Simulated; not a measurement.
# Simulated STM of Mo(110)-(2x2)-Co surface alloy, part 3 of 4

What would an STM show on Mo(110)-(2x2)-Co surface alloy at several biases?

Plane-wave DFT, PBEsol, built-in PAW (the session's first sound run).

So far, work function, upper face (eV): step 2 (relaxing the slab) 4.51.

### 3. Band densities for the images (continued)

Level of this step: plane-wave DFT, PBEsol, built-in PAW; Tersoff-Hamann images.

Band density in the ca plane at fractional y = 0.750, with atoms of Mo and Co within 0.2 Å of it.

Values in Å⁻³, 8 rows by 16 columns, each cell a mean:
```
0.0 0.0 0.1 0.0 0.0 0.0 0.0 0.0 0.0 0.1 0.0 0.0 0.0 0.0 0.0 0.0
0.0 0.0 0.0 0.0 0.1 0.1 0.0 0.0 0.7 1.6 0.0 0.0 0.0 0.0 0.0 0.0
0.0 0.0 0.0 0.0 0.1 0.1 0.0 0.0 0.4 0.8 0.0 0.0 0.0 0.0 0.0 0.0
0.0 0.0 0.1 0.0 0.0 0.0 0.0 0.0 0.0 0.1 0.0 0.0 0.0 0.0 0.0 0.0
0.0 0.0 0.1 0.0 0.0 0.0 0.0 0.0 0.0 0.1 0.0 0.0 0.0 0.0 0.0 0.0
0.0 0.0 0.0 0.0 0.1 0.1 0.0 0.0 0.1 0.2 0.0 0.0 0.0 0.0 0.0 0.0
0.0 0.0 0.0 0.0 0.1 0.1 0.0 0.0 0.1 0.2 0.0 0.0 0.0 0.0 0.0 0.0
0.0 0.0 0.1 0.0 0.0 0.0 0.0 0.0 0.0 0.1 0.0 0.0 0.0 0.0 0.0 0.0
```
Columns run along c (16.0 Å, from fractional 0.25 to 0.91 of the cell), rows up along a (5.5 Å). Atoms in or near the plane, at fractional coordinates: Mo at (0.45, 0.25), Mo at (0.45, 0.75), Mo at (0.63, 0.25), Co at (0.62, 0.75).

By hand: a state at energy E under a flat barrier decays with κ = 0.512 √(barrier in eV) Å⁻¹. For the window at +0.3 V the mean barrier is 4.51 − (+0.15) = 4.36 eV, so κ = 1.07 Å⁻¹ for states at the zone centre; the fit gives 1.09 Å⁻¹. It is larger, as for states with momentum along the surface, which decay faster.

Over the biases and setpoints the corrugation runs from 0.093 to 0.66 Å.

### 4. Another functional: hamiltonian.xc = "lda"

This step: plane-wave DFT, LDA, built-in PAW; Tersoff-Hamann images, but for the change named below.

The geometry is kept and the functional is LDA; other changes against the main runs: but for the change named below files.

File input.yaml:

```yaml
crystal:
  lattice:
    - [5.4559600438, 0.0, 0.0]
    - [1.8186533479, 5.1439284598, 0.0]
    - [0.0, 0.0, 23.9821590822]
  atoms:
    - { symbol: Mo, position: [0.0, 0.0, 0.35443014] }
    - { symbol: Mo, position: [0.0, 0.5, 0.35443014] }
    - { symbol: Mo, position: [0.5, 0.0, 0.35443014] }
    - { symbol: Mo, position: [0.5, 0.5, 0.35443014] }
    - { symbol: Mo, position: [0.25, 0.25, 0.447306947] }
    - { symbol: Mo, position: [0.25, 0.75, 0.447306947] }
    - { symbol: Mo, position: [0.75, 0.25, 0.447306947] }
    - { symbol: Mo, position: [0.75, 0.75, 0.447306947] }
    - { symbol: Mo, position: [-0.0042440961, -0.0042440961, 0.5402876019] }
    - { symbol: Mo, position: [0.0046511365, 0.4953488635, 0.5388573063] }
    - { symbol: Mo, position: [0.4953488635, 0.0046511365, 0.5388573063] }
    - { symbol: Mo, position: [0.5042440961, 0.5042440961, 0.5402876019] }
    - { symbol: Mo, position: [0.25, 0.25, 0.6250740409] }
    - { symbol: Mo, position: [0.25, 0.75, 0.6257991891] }
    - { symbol: Mo, position: [0.75, 0.25, 0.6257991891] }
    - { symbol: Co, position: [0.75, 0.75, 0.6180232451], spin: 2.0 }
magnetization:
  spin_polarized: true
kpoints:
  mp_grid: { grid: [12, 12, 1] }
hamiltonian:
  xc: lda
scf:
  occupations: { method: fermi_dirac, width: 0.05 }
  convergence: { dr2_threshold: 1.0e-09 }
  n_extra_bands: 31
efield:
  axis: 3
  dipole_correction: true
  ramp_position: 0.97
  ramp_width: 0.06
output:
  band_densities: [{ e_range: [-1.0, 0] }, { e_range: [0, 1.0] }]
  write_potential: true
  write_density: true
  volumetric_format: npy
```

Started as:

```console
$ dft run input.yaml --threads 4 --pin off --max-ram 12288MiB --backend cpu --events-out ev --progress --plain --runs-dir out
```

Numbers of over 12 decimals in the logs are rounded to 6 here.

Output:

```text
[...]
Crystal: 16 atoms, lattice volume = 673.061 Å³
Basis set: ecut = 420 eV, 13133 PW (Γ)
Bands: 145, of which v1, the nominal top of the filled ones, is band 114 counted from 1 (113 counted from 0)
Symmetry: 4 space group operations
k-points: 43 of 144
[...]
Starting moments: Σ|m| = 2 μB on 1 of 16 sites
[...]
SCF iter   1: F=—  HF=-77706.417951 eV  |F-HF|=—  |Δ(HF+E_count)|=         —  Δρ=3.79e-2 (↑3.49e-2 ↓3.79e-2)  dr2=8.62e1  dr2_m=1.35e0  M=1.097 μB ∫|m|=1.360 μB  β_m=0.66  ethr=3.10e-3  p=-0.000 e·Å  D=-5.48e-7 V/Å  ΔV_dip=0.00 eV  dr2_dipole=1.40e0  V_vac-E_F(+/−)=6.47/6.47 eV  ⟨swp⟩=9.3  Hψ=62394  notcnv=0  defer=134
[...]
SCF iter  17: F=-77693.526102 eV  HF=-77693.526102 eV  |F-HF|=2.91e-11  |Δ(HF+E_count)|=  1.02e-10  Δρ=5.79e-8 (↑5.50e-8 ↓5.79e-8)  dr2=8.52e-11  dr2_m=1.17e-11  M=0.896 μB ∫|m|=1.195 μB  ethr=1.00e-12  p=0.045 e·Å  D=1.20e-2 V/Å  ΔV_dip=-0.29 eV  dr2_dipole=3.04e-12  V_vac-E_F(+/−)=4.71/5.00 eV  ⟨swp⟩=1.3  Hψ=29407  notcnv=0
SCF 1 converged in 17 iterations: F = -77693.526102 eV  dr2 = 8.52e-11
[...]
SCF converged after 17 iterations
Magnetization: 0.8956 μB (113.9478 up, 113.0522 down)
Absolute magnetization: 1.2034 μB (∫|ρ↑−ρ↓|, with the PAW one-centre terms)
[...]
Per-site moments (μB) at R_I (Å): [(0.014732, 1.125292), (-0.016942, 1.125292), (-0.016942, 1.125292), (0.014732, 1.125292), (0.010987, 1.107601), (0.00515645, 1.125292), (0.00515645, 1.125292), (-0.00675555, 1.121692), (0.00171425, 1.066745), (0.017390, 1.025322), (0.017390, 1.025322), (0.00171425, 1.066745), (-0.012974, 1.064890), (0.038238, 1.066745), (0.038238, 1.066745), (0.774940, 1.025322)]
Free energy (F): -77693.526102 eV
[...]
Internal energy: -77693.382809 eV  (E = F + TS)
E sigma→0 (E₀):  -77693.454455 eV
Entropy (-TS):   -0.143294 eV (-8.956 meV/atom)
Fermi energy:    4.547571 eV
Dipole field:    D = 0.012035 V/Å  (p = 0.044765 e·Å, saw-weighted, corrected)
Work function:   Φ+ = 4.7130 eV   Φ− = 5.0016 eV
[...]
--- Band table (eV; the first three rows and the last of 86) ---
  k-point 0 ↑: bands = [... 110 lower, 5.0397, 5.2368, 5.3745, 5.4246, 5.4501, 5.5195, 5.5864, 5.7356, ... 27 higher]
  k-point 1 ↑: bands = [... 110 lower, 5.0358, 5.1856, 5.2380, 5.2778, 5.4589, 5.5037, 5.5308, 5.6416, ... 27 higher]
  k-point 2 ↑: bands = [... 110 lower, 4.8255, 5.0095, 5.0380, 5.1085, 5.2163, 5.2664, 5.3637, 5.4588, ... 27 higher]
  k-point 42 ↓: bands = [... 110 lower, 3.8049, 3.8088, 3.8461, 3.8838, 4.0054, 4.1436, 4.3365, 4.4280, ... 27 higher]
--- Band densities, each state counted as filled ---
  window                                       electrons  max residual (eV)  cut levels
  e_range: [-1, 0]                   7.388889 + 7.597222             3.2e-6           0
  e_range: [0, 1]                    9.298611 + 9.812500             5.0e-4           0
```

Elapsed: 12 min, on 4 threads of Arm Neoverse V1, shared host; peak memory 8.1 GiB.

Numbers from this step:

- energy at zero smearing: -77693.4545 eV
- total moment: 0.8956 μB
- work function, upper face: 4.713 eV
- work function, lower face: 5.002 eV
- dipole along the normal: 0.04476 e·Å
- decay constant at -1 V: 1.194 Å⁻¹
- decay constant at +1 V: 1.077 Å⁻¹
- step between the vacuum levels: -0.2886 eV

Tip height over the top atom over a1 and a2. Constant current at the density 6.330e-04 e/Å^3, sample bias -1 V.

Values in Å, 12 rows by 16 columns, each cell a mean:
```
2.94 2.96 2.98 3.00 3.01 3.01 3.01 3.00 2.99 2.99 2.98 2.97 2.96 2.95 2.94 2.93
2.93 2.92 2.93 2.93 2.95 2.96 2.97 2.97 2.98 2.98 2.98 2.98 2.98 2.97 2.95 2.94
2.94 2.92 2.91 2.90 2.90 2.91 2.92 2.94 2.95 2.97 2.98 2.99 2.99 2.98 2.97 2.96
2.97 2.96 2.95 2.93 2.92 2.91 2.91 2.92 2.93 2.95 2.96 2.98 2.98 2.99 2.98 2.97
2.99 2.99 2.99 2.99 2.98 2.97 2.96 2.94 2.93 2.93 2.94 2.96 2.97 2.98 2.98 2.99
3.01 3.02 3.04 3.05 3.05 3.04 3.02 2.99 2.96 2.94 2.93 2.94 2.95 2.97 2.98 3.00
3.03 3.05 3.07 3.09 3.10 3.09 3.08 3.05 3.00 2.96 2.93 2.92 2.93 2.96 2.98 3.01
3.05 3.08 3.09 3.11 3.12 3.12 3.11 3.08 3.04 2.99 2.94 2.91 2.91 2.94 2.98 3.02
3.07 3.09 3.11 3.12 3.12 3.12 3.11 3.09 3.05 3.01 2.96 2.91 2.90 2.93 2.97 3.02
3.06 3.09 3.11 3.12 3.12 3.11 3.10 3.08 3.05 3.01 2.97 2.93 2.90 2.91 2.95 3.01
3.03 3.07 3.09 3.11 3.10 3.09 3.08 3.06 3.03 3.01 2.98 2.95 2.92 2.91 2.94 2.98
2.99 3.02 3.05 3.07 3.07 3.06 3.05 3.03 3.01 3.00 2.98 2.96 2.94 2.93 2.93 2.95
```
Columns: a1 from 0 to 0.95; rows upwards: a2 from 0 to 0.95.

Tip height over the top atom over a1 and a2. Constant current at the density 6.240e-04 e/Å^3, sample bias -1 V, tip polarisation 0.4 along the up spin.

Ten even steps from '0' (2.89 Å) to '9' (3.13 Å):
```
23445555554443322111
11233444444444333211
11111222333344443321
11000001122334444332
21100000112234444432
22110000011233444433
33322211111123344443
44444433211112333444
45555554432111223344
55667776543211122344
56778888764311112345
67788999875421011345
67889999986431001245
78899999987531000245
78999999987542000245
78999999887542000135
68999998876542100134
57899988776543110124
46788887765543211113
34567776655443221112
```
Columns: a1 from 0 to 0.95; rows upwards: a2 from 0 to 0.95.

Tip height over the top atom over a1 and a2. Constant current at the density 1.340e-03 e/Å^3, sample bias +1 V.

Ten even steps from '0' (2.54 Å) to '9' (3.12 Å):
```
78999998765433334556
78999998765322122345
67899998764321001235
57899999865310000124
57899999875320000023
56899999875421000013
46789999876532100123
56789999987543221223
56789999987655433334
56789999998776555455
67889999999887776666
78889999999998888777
88899999999999999888
99999999999999999999
99999999999999999999
99999999999999999999
99999999888888999999
99999998887777888899
99999998876666677788
89999998765554555677
```
Columns: a1 from 0 to 0.95; rows upwards: a2 from 0 to 0.95.

Tip height over the top atom over a1 and a2. Constant current at the density 1.345e-03 e/Å^3, sample bias +1 V, tip polarisation 0.4 along the up spin.

Ten even steps from '_' (2.50 Å) to '@' (3.12 Å):
```
%%%%@@@@@@@@@@%%##**++==------====++**##
##%%@@@@@@@@@@%%##**++--::::::::----++**
**##%%@@@@@@@@%%%%**++--::..__....::--++
**##%%@@@@@@@@@@%%**++--::________..--==
++##%%@@@@@@@@@@%%##++==::..______..::==
++**%%@@@@@@@@@@%%##**==--..________::--
++**%%%%@@@@@@@@%%##**++--::....__..::--
++**##%%@@@@@@@@@@%%##**++----::::::::--
++**##%%@@@@@@@@@@%%%%##**++====------==
**####%%@@@@@@@@@@@@%%%%##****++++++++++
####%%%%@@@@@@@@@@@@@@%%%%######********
##%%%%%%@@@@@@@@@@@@@@@@@@%%%%%%%%%%####
%%%%%%@@@@@@@@@@@@@@@@@@@@@@@@@@@@%%%%%%
@@@@@@@@@@@@@@@@@@@@@@@@@@@@@@@@@@@@@@@@
@@@@@@@@@@@@@@@@@@@@@@@@@@@@@@@@@@@@@@@@
@@@@@@@@@@@@@@@@@@@@@@@@@@@@@@@@@@@@@@@@
@@@@@@@@@@@@@@@@%%%%%%%%%%%%@@@@@@@@@@@@
@@@@@@@@@@@@@@%%%%%%######%%%%%%%%%%@@@@
@@@@@@@@@@@@@@%%%%####********######%%%%
%%@@@@@@@@@@@@%%####**++++++++++****##%%
```
Columns: a1 from 0 to 0.95; rows upwards: a2 from 0 to 0.95.

Site moment by atom:

| atom | site moment (μB) |
| --- | --- |
| Mo1 | 0.015 |
| Mo2 | -0.017 |
| Mo3 | -0.017 |
| Mo4 | 0.015 |
| Mo5 | 0.011 |
| Mo6 | 0.005 |
| Mo7 | 0.005 |
| Mo8 | -0.007 |
| Mo9 | 0.002 |
| Mo10 | 0.017 |
| Mo11 | 0.017 |
| Mo12 | 0.002 |
| Mo13 | -0.013 |
| Mo14 | 0.038 |
| Mo15 | 0.038 |
| Co16 | 0.775 |

The work function comes to 4.71 eV, +0.20 eV from the first level.

### 5. Another functional: hamiltonian.xc = "pbe"

This step: plane-wave DFT, PBE, built-in PAW; Tersoff-Hamann images, but for the change named below.

The geometry is kept and the functional is PBE; other changes against the main runs: but for the change named below files.

input.yaml: that of step 4 with these lines changed.

```diff
@@ -27,3 +27,3 @@
 hamiltonian:
-  xc: lda
+  xc: pbe
 scf:
```

Output:

```text
[...]
Crystal: 16 atoms, lattice volume = 673.061 Å³
Basis set: ecut = 420 eV, 13133 PW (Γ)
Bands: 145, of which v1, the nominal top of the filled ones, is band 114 counted from 1 (113 counted from 0)
Symmetry: 4 space group operations
k-points: 43 of 144
[...]
Starting moments: Σ|m| = 2 μB on 1 of 16 sites
[...]
SCF iter   1: F=—  HF=-79467.256083 eV  |F-HF|=—  |Δ(HF+E_count)|=         —  Δρ=3.56e-2 (↑3.26e-2 ↓3.56e-2)  dr2=8.39e1  dr2_m=7.93e-1  M=1.274 μB ∫|m|=1.593 μB  β_m=0.82  ethr=3.10e-3  p=-0.000 e·Å  D=-5.48e-7 V/Å  ΔV_dip=0.00 eV  dr2_dipole=1.39e0  V_vac-E_F(+/−)=6.17/6.17 eV  ⟨swp⟩=8.9  Hψ=59438  notcnv=0  defer=117
[...]
SCF iter  17: F=-79456.232598 eV  HF=-79456.232598 eV  |F-HF|=7.57e-10  |Δ(HF+E_count)|=  1.02e-10  Δρ=1.63e-7 (↑1.03e-7 ↓1.63e-7)  dr2=9.79e-10  dr2_m=2.85e-11  M=1.314 μB ∫|m|=1.875 μB  ethr=1.00e-12  p=0.048 e·Å  D=1.28e-2 V/Å  ΔV_dip=-0.31 eV  dr2_dipole=1.40e-10  V_vac-E_F(+/−)=4.40/4.71 eV  ⟨swp⟩=10.8  Hψ=48557  notcnv=0
SCF 1 converged in 17 iterations: F = -79456.232598 eV  dr2 = 9.79e-10
[...]
SCF converged after 17 iterations
Magnetization: 1.3137 μB (114.1569 up, 112.8431 down)
Absolute magnetization: 1.8866 μB (∫|ρ↑−ρ↓|, with the PAW one-centre terms)
[...]
Per-site moments (μB) at R_I (Å): [(0.021834, 1.125292), (-0.029225, 1.125292), (-0.029225, 1.125292), (0.021834, 1.125292), (0.012276, 1.107601), (0.00883916, 1.125292), (0.00883916, 1.125292), (-0.013211, 1.121692), (-0.00404072, 1.066745), (0.030731, 1.025322), (0.030731, 1.025322), (-0.00404072, 1.066745), (-0.027504, 1.064890), (0.069832, 1.066745), (0.069832, 1.066745), (1.162610, 1.025322)]
Free energy (F): -79456.232598 eV
[...]
Internal energy: -79456.094761 eV  (E = F + TS)
E sigma→0 (E₀):  -79456.163679 eV
Entropy (-TS):   -0.137836 eV (-8.615 meV/atom)
Fermi energy:    4.850637 eV
Dipole field:    D = 0.012837 V/Å  (p = 0.047746 e·Å, saw-weighted, corrected)
Work function:   Φ+ = 4.3987 eV   Φ− = 4.7066 eV
[...]
--- Band table (eV; the first three rows and the last of 86) ---
  k-point 0 ↑: bands = [... 110 lower, 5.3228, 5.5408, 5.6746, 5.7168, 5.7506, 5.7990, 5.8932, 6.0442, ... 27 higher]
  k-point 1 ↑: bands = [... 110 lower, 5.3163, 5.4790, 5.5354, 5.5672, 5.7441, 5.7985, 5.8251, 5.9395, ... 27 higher]
  k-point 2 ↑: bands = [... 110 lower, 5.1103, 5.2828, 5.3110, 5.4010, 5.5055, 5.5518, 5.6486, 5.7527, ... 27 higher]
  k-point 42 ↓: bands = [... 110 lower, 4.1066, 4.1088, 4.1594, 4.1937, 4.3560, 4.4632, 4.6532, 4.7295, ... 27 higher]
--- Band densities, each state counted as filled ---
  window                                       electrons  max residual (eV)  cut levels
  e_range: [-1, 0]                   7.125000 + 7.465278             3.2e-6           0
  e_range: [0, 1]                    9.048611 + 9.881944             4.9e-4           0
```

It took 12 min on 4 threads; peak memory 8.1 GiB; 46 min of CPU time.

This step gave:

* energy at zero smearing: -79456.1637 eV
* total moment: 1.314 μB
* work function, upper face: 4.399 eV
* work function, lower face: 4.707 eV
* dipole along the normal: 0.04775 e·Å
* decay constant at -1 V: 1.145 Å⁻¹
* decay constant at +1 V: 1.022 Å⁻¹
* step between the vacuum levels: -0.3078 eV

Tip height over the top atom over a1 and a2. Constant current at the density 6.444e-04 e/Å^3, sample bias -1 V.

Ten even steps from '_' (2.89 Å) to '@' (3.13 Å):
```
::--==++++****++++++====------::::::::::
::::::----============----------::::::::
..........::::--------------------::::::
....________....::::::--------------::::
::....__________....::::--------------::
::::::....________....::::--------------
--------::::..........::::::------------
============----::::::::::::::----------
==++++++****++++==--::::::::::::------==
++++****########**++==::::....::::--====
++**####%%%%%%%%##**++--::......::--==++
**####%%%%@@@@@@%%##**==::..__..::--==++
**##%%%%@@@@@@@@@@%%##++--..____..--==++
##%%%%@@@@@@@@@@@@%%##++--..____..::==**
##%%@@@@@@@@@@@@@@%%##**==::______::==**
##%%@@@@@@@@@@@@%%%%##**==::..____..--++
##%%@@@@@@@@@@%%%%##**++==--..____..--++
**##%%@@@@@@%%%%####**++==--::..__..::==
++**##%%%%%%%%####**++++==--::......::--
==++**########****++++====--::::....::::
```
Columns: a1 from 0 to 0.95; rows upwards: a2 from 0 to 0.95.

Tip height over the top atom over a1 and a2. Constant current at the density 6.230e-04 e/Å^3, sample bias -1 V, tip polarisation 0.4 along the up spin.

Ten even steps from '_' (2.88 Å) to '@' (3.13 Å):
```
--====++******++++++======----::::::::::
::::----================--------::::::::
........::::::::------------------::::::
....________......::::------====----::::
::....__________....::::----======----::
::::......________....::::----====------
------::::::::........::::::------------
==============----::::::::::::--------==
==++++++******++====--::::::::::----====
++++****########**++==--::....::::--====
++****##%%%%%%%%##**++==::......::--==++
****##%%%%@@@@@@%%##**==--..__....--==++
**##%%%%@@@@@@@@@@%%##++--..____..::==++
##%%%%@@@@@@@@@@@@%%##**==::____..::==**
##%%@@@@@@@@@@@@@@%%##**==::______::==**
##%%@@@@@@@@@@@@%%%%##**==::..____::==**
##%%@@@@@@@@@@%%%%##**++==::..____..--++
**##%%@@@@@@%%%%##****++==--....__..--==
++**##%%%%%%%%##****++++==--::......::==
==++**########****++++====--::::....::--
```
Columns: a1 from 0 to 0.95; rows upwards: a2 from 0 to 0.95.

Tip height over the top atom over a1 and a2. Constant current at the density 1.384e-03 e/Å^3, sample bias +1 V.

Values in Å, 12 rows by 16 columns, each cell a mean:
```
2.99 3.05 3.09 3.11 3.10 3.07 3.01 2.93 2.83 2.76 2.72 2.71 2.73 2.78 2.84 2.91
2.93 3.01 3.07 3.11 3.11 3.08 3.02 2.94 2.82 2.72 2.65 2.61 2.62 2.66 2.73 2.82
2.89 2.98 3.05 3.10 3.11 3.09 3.04 2.95 2.83 2.72 2.63 2.58 2.56 2.59 2.66 2.76
2.86 2.96 3.04 3.09 3.11 3.10 3.06 2.99 2.88 2.78 2.68 2.62 2.58 2.59 2.64 2.73
2.85 2.95 3.02 3.08 3.11 3.11 3.08 3.03 2.94 2.86 2.78 2.72 2.68 2.67 2.69 2.75
2.89 2.95 3.02 3.07 3.11 3.11 3.10 3.07 3.01 2.95 2.90 2.86 2.82 2.80 2.80 2.83
2.96 3.00 3.03 3.07 3.11 3.12 3.12 3.10 3.08 3.05 3.02 3.00 2.97 2.96 2.95 2.95
3.04 3.05 3.06 3.08 3.10 3.11 3.12 3.12 3.11 3.10 3.09 3.08 3.07 3.05 3.05 3.04
3.09 3.09 3.09 3.10 3.10 3.10 3.11 3.11 3.11 3.11 3.11 3.11 3.11 3.11 3.10 3.10
3.12 3.12 3.12 3.11 3.10 3.08 3.07 3.07 3.06 3.07 3.07 3.08 3.09 3.10 3.10 3.11
3.10 3.11 3.12 3.12 3.10 3.07 3.04 3.01 2.99 2.98 2.99 3.00 3.02 3.04 3.05 3.07
3.05 3.09 3.11 3.12 3.10 3.06 3.01 2.96 2.90 2.88 2.87 2.87 2.90 2.93 2.97 3.01
```
Columns: a1 from 0 to 0.95; rows upwards: a2 from 0 to 0.95.

Tip height over the top atom over a1 and a2. Constant current at the density 1.394e-03 e/Å^3, sample bias +1 V, tip polarisation 0.4 along the up spin.

Ten even steps from '0' (2.50 Å) to '9' (3.12 Å):
```
78999998765433344567
78999998765322222346
67899998765321011235
67899999865320000124
57899999875421000124
56899999876421000023
56789999876532110123
56789999987643222223
56789999987765443334
67789999998776655555
77889999999887776666
78889999999998888777
88899999999999999888
99999999999999999999
99999999999999999999
99999999999999999999
99999999888888999999
99999998887777888899
99999998877666677788
89999998776555556677
```
Columns: a1 from 0 to 0.95; rows upwards: a2 from 0 to 0.95.

Site moment by atom:

| atom | site moment (μB) |
| --- | --- |
| Mo1 | 0.02 |
| Mo2 | -0.03 |
| Mo3 | -0.03 |
| Mo4 | 0.02 |
| Mo5 | 0.01 |
| Mo6 | 0.01 |
| Mo7 | 0.01 |
| Mo8 | -0.01 |
| Mo9 | 0.00 |
| Mo10 | 0.03 |
| Mo11 | 0.03 |
| Mo12 | 0.00 |
| Mo13 | -0.03 |
| Mo14 | 0.07 |
| Mo15 | 0.07 |
| Co16 | 1.16 |

The work function comes to 4.40 eV, -0.11 eV from the first level.

(Continued in part 4 of 4.)

[Logs are printed without paths, hosts, clocks, repeated set-up lines and the standing remarks that a program may print on its own settings, such as how far it seeks lower states.]

[Hosts, paths, dates, database ids (printed as entryN), source tags and the programs' standing remarks are cut or masked in the printed files.]
